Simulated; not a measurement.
# Calculated records

### AlP(100) slab, H on both faces (90 atoms): cheaper and dearer calculations compared

The cell holds 90 atoms: 27 Al, 27 P and 36 H. Its edges and angles: a = 11.589 Å, b = 11.589 Å, c = 18.561 Å, α = 90.0°, β = 90.0°, γ = 90.0°. It derives from AlP (zinc-blende). zinc-blende AlP (a = 5.463 A), (100) slab of 6 atomic planes, 3 x 3 surface cells, H on the broken bonds of both faces, 10 A of vacuum; displaced by a Gaussian of 0.02 A. Regions: slab, 54 atoms (27 Al and 27 P); hydrogen, 36 atoms (36 H). Vacuum lies along c.

- method: Kohn-Sham DFT, PBE, PAW (set soft_2), plane waves (and 5 further levels or steps)
- program: unnamed code
- settings of one run: cutoff 420 eV, 1×1×1 k-mesh, Fermi-Dirac occupations, smearing width 0.025 eV, threads 8, repeats 1×1×1
- cost: 7 runs, 3.7 min in all on 8 threads of Arm Neoverse V2, shared host (the runs of this entry)
- notes: One k-point samples the zone, so gaps and level spacings can miss the band edges. The program’s warnings: xc potential rough in thin density. At 90 atoms the run with support functions medium takes roughly 3.2 times the time of plane waves (whose run also made extra analyses, so the like-for-like ratio is larger), in 24 SCF cycles against 24. 6 levels are partly filled by over 2 % (at Γ alone), and the list of levels jumps by 1.3 eV between -1.79 and -0.52 eV: the Fermi level sits among few, sparse states, as at a band edge, among defect levels or in a metal whose levels bunch into shells on a coarse mesh. The geometry was built by rule, was displaced at random and isn’t relaxed at this level: its force components are 0.43 eV/Å r.m.s. Beside vacuum, support functions can miss their usual error bounds without a warning. Only the Γ point is sampled, in a cell whose shortest periodic width is 12 Å, which is coarse for a cell with partly filled levels.
- free energy per atom: -394.3468 eV/atom
- r.m.s. force component: 0.4311 eV/Å
- wall time of the 7 DFT runs: 3.7 min

Tightening the reference moves its forces by 0.0027 % with the preset high at the same cutoff, within the tolerance. No finished run tests a higher cutoff or a denser k-mesh on its own, so convergence there is open, and in a cell without a clear gap sampling can be the largest error. Of the other numerical variants, support functions medium (0.32 %) stays within 1 % of the reference. Among the changes of functional, dispersion, potentials or spin set against this reference, functional LDA moves the forces most, by 103 meV/Å r.m.s. (24 %).

[Hosts, paths, dates, database ids (printed as entryN), source tags and the programs' standing remarks are cut or masked in the printed files.]
